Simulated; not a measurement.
Rows from a G0W0 calculation on ZrSe2 (1T monolayer) (G0W0 on PBE, plane waves, PAW; PAW set soft_1; 6×6×1 mesh, 216 empty bands, screening to 41 eV, PAW set soft_1 files), in eV. Spin-orbit coupling is left out.

```
row      Σx     Σc     Vxc     Z
  A  -17.44   1.70  -15.68  0.70
  B  -11.04  -5.83  -17.75  0.65
  C  -16.96   2.47  -14.24  0.67
  D  -17.39   2.21  -15.00  0.68
  E  -10.56  -4.60  -15.95  0.68
  F  -10.14  -3.84  -14.64  0.69
```

**Question.** Which rows are filled states and which are empty ones, and how can one tell?

Filled: A, C and D. Empty: B, E and F. The sign of Σc tells: for a filled state bare exchange, which holds its interaction with itself, lies below Vxc (Σx − Vxc is -1.8 eV or lower here) and screening gives part back as a positive Σc. For an empty state Σx lies above Vxc (+4.5 eV or more) and the Coulomb hole leaves Σc negative.

Run time: 27 s on 8 threads of Arm Neoverse V1, shared host (G0W0, PBE, ZrSe2, 3 atoms, k-mesh 6×6×1, cutoff 420 eV, 216 empty bands, screening cutoff 41 eV, contour deformation).

[Paths, hosts, dates, memory and timing lines, banners, echoed tables and standing remarks are left out of the program output.]

[Logs are printed without paths, hosts, clocks, repeated set-up lines and the standing remarks that a program may print on its own settings, such as how far it seeks lower states.]

[Runs of the session that timed out or met a known fault of the program may be left out.]

[Cells called generated may have been cut or substituted from an entry of the Crystallography Open Database or the Materials Project.]

[Hosts, paths, dates, database ids (printed as entryN), source tags and the programs' standing remarks are cut or masked in the printed files.]
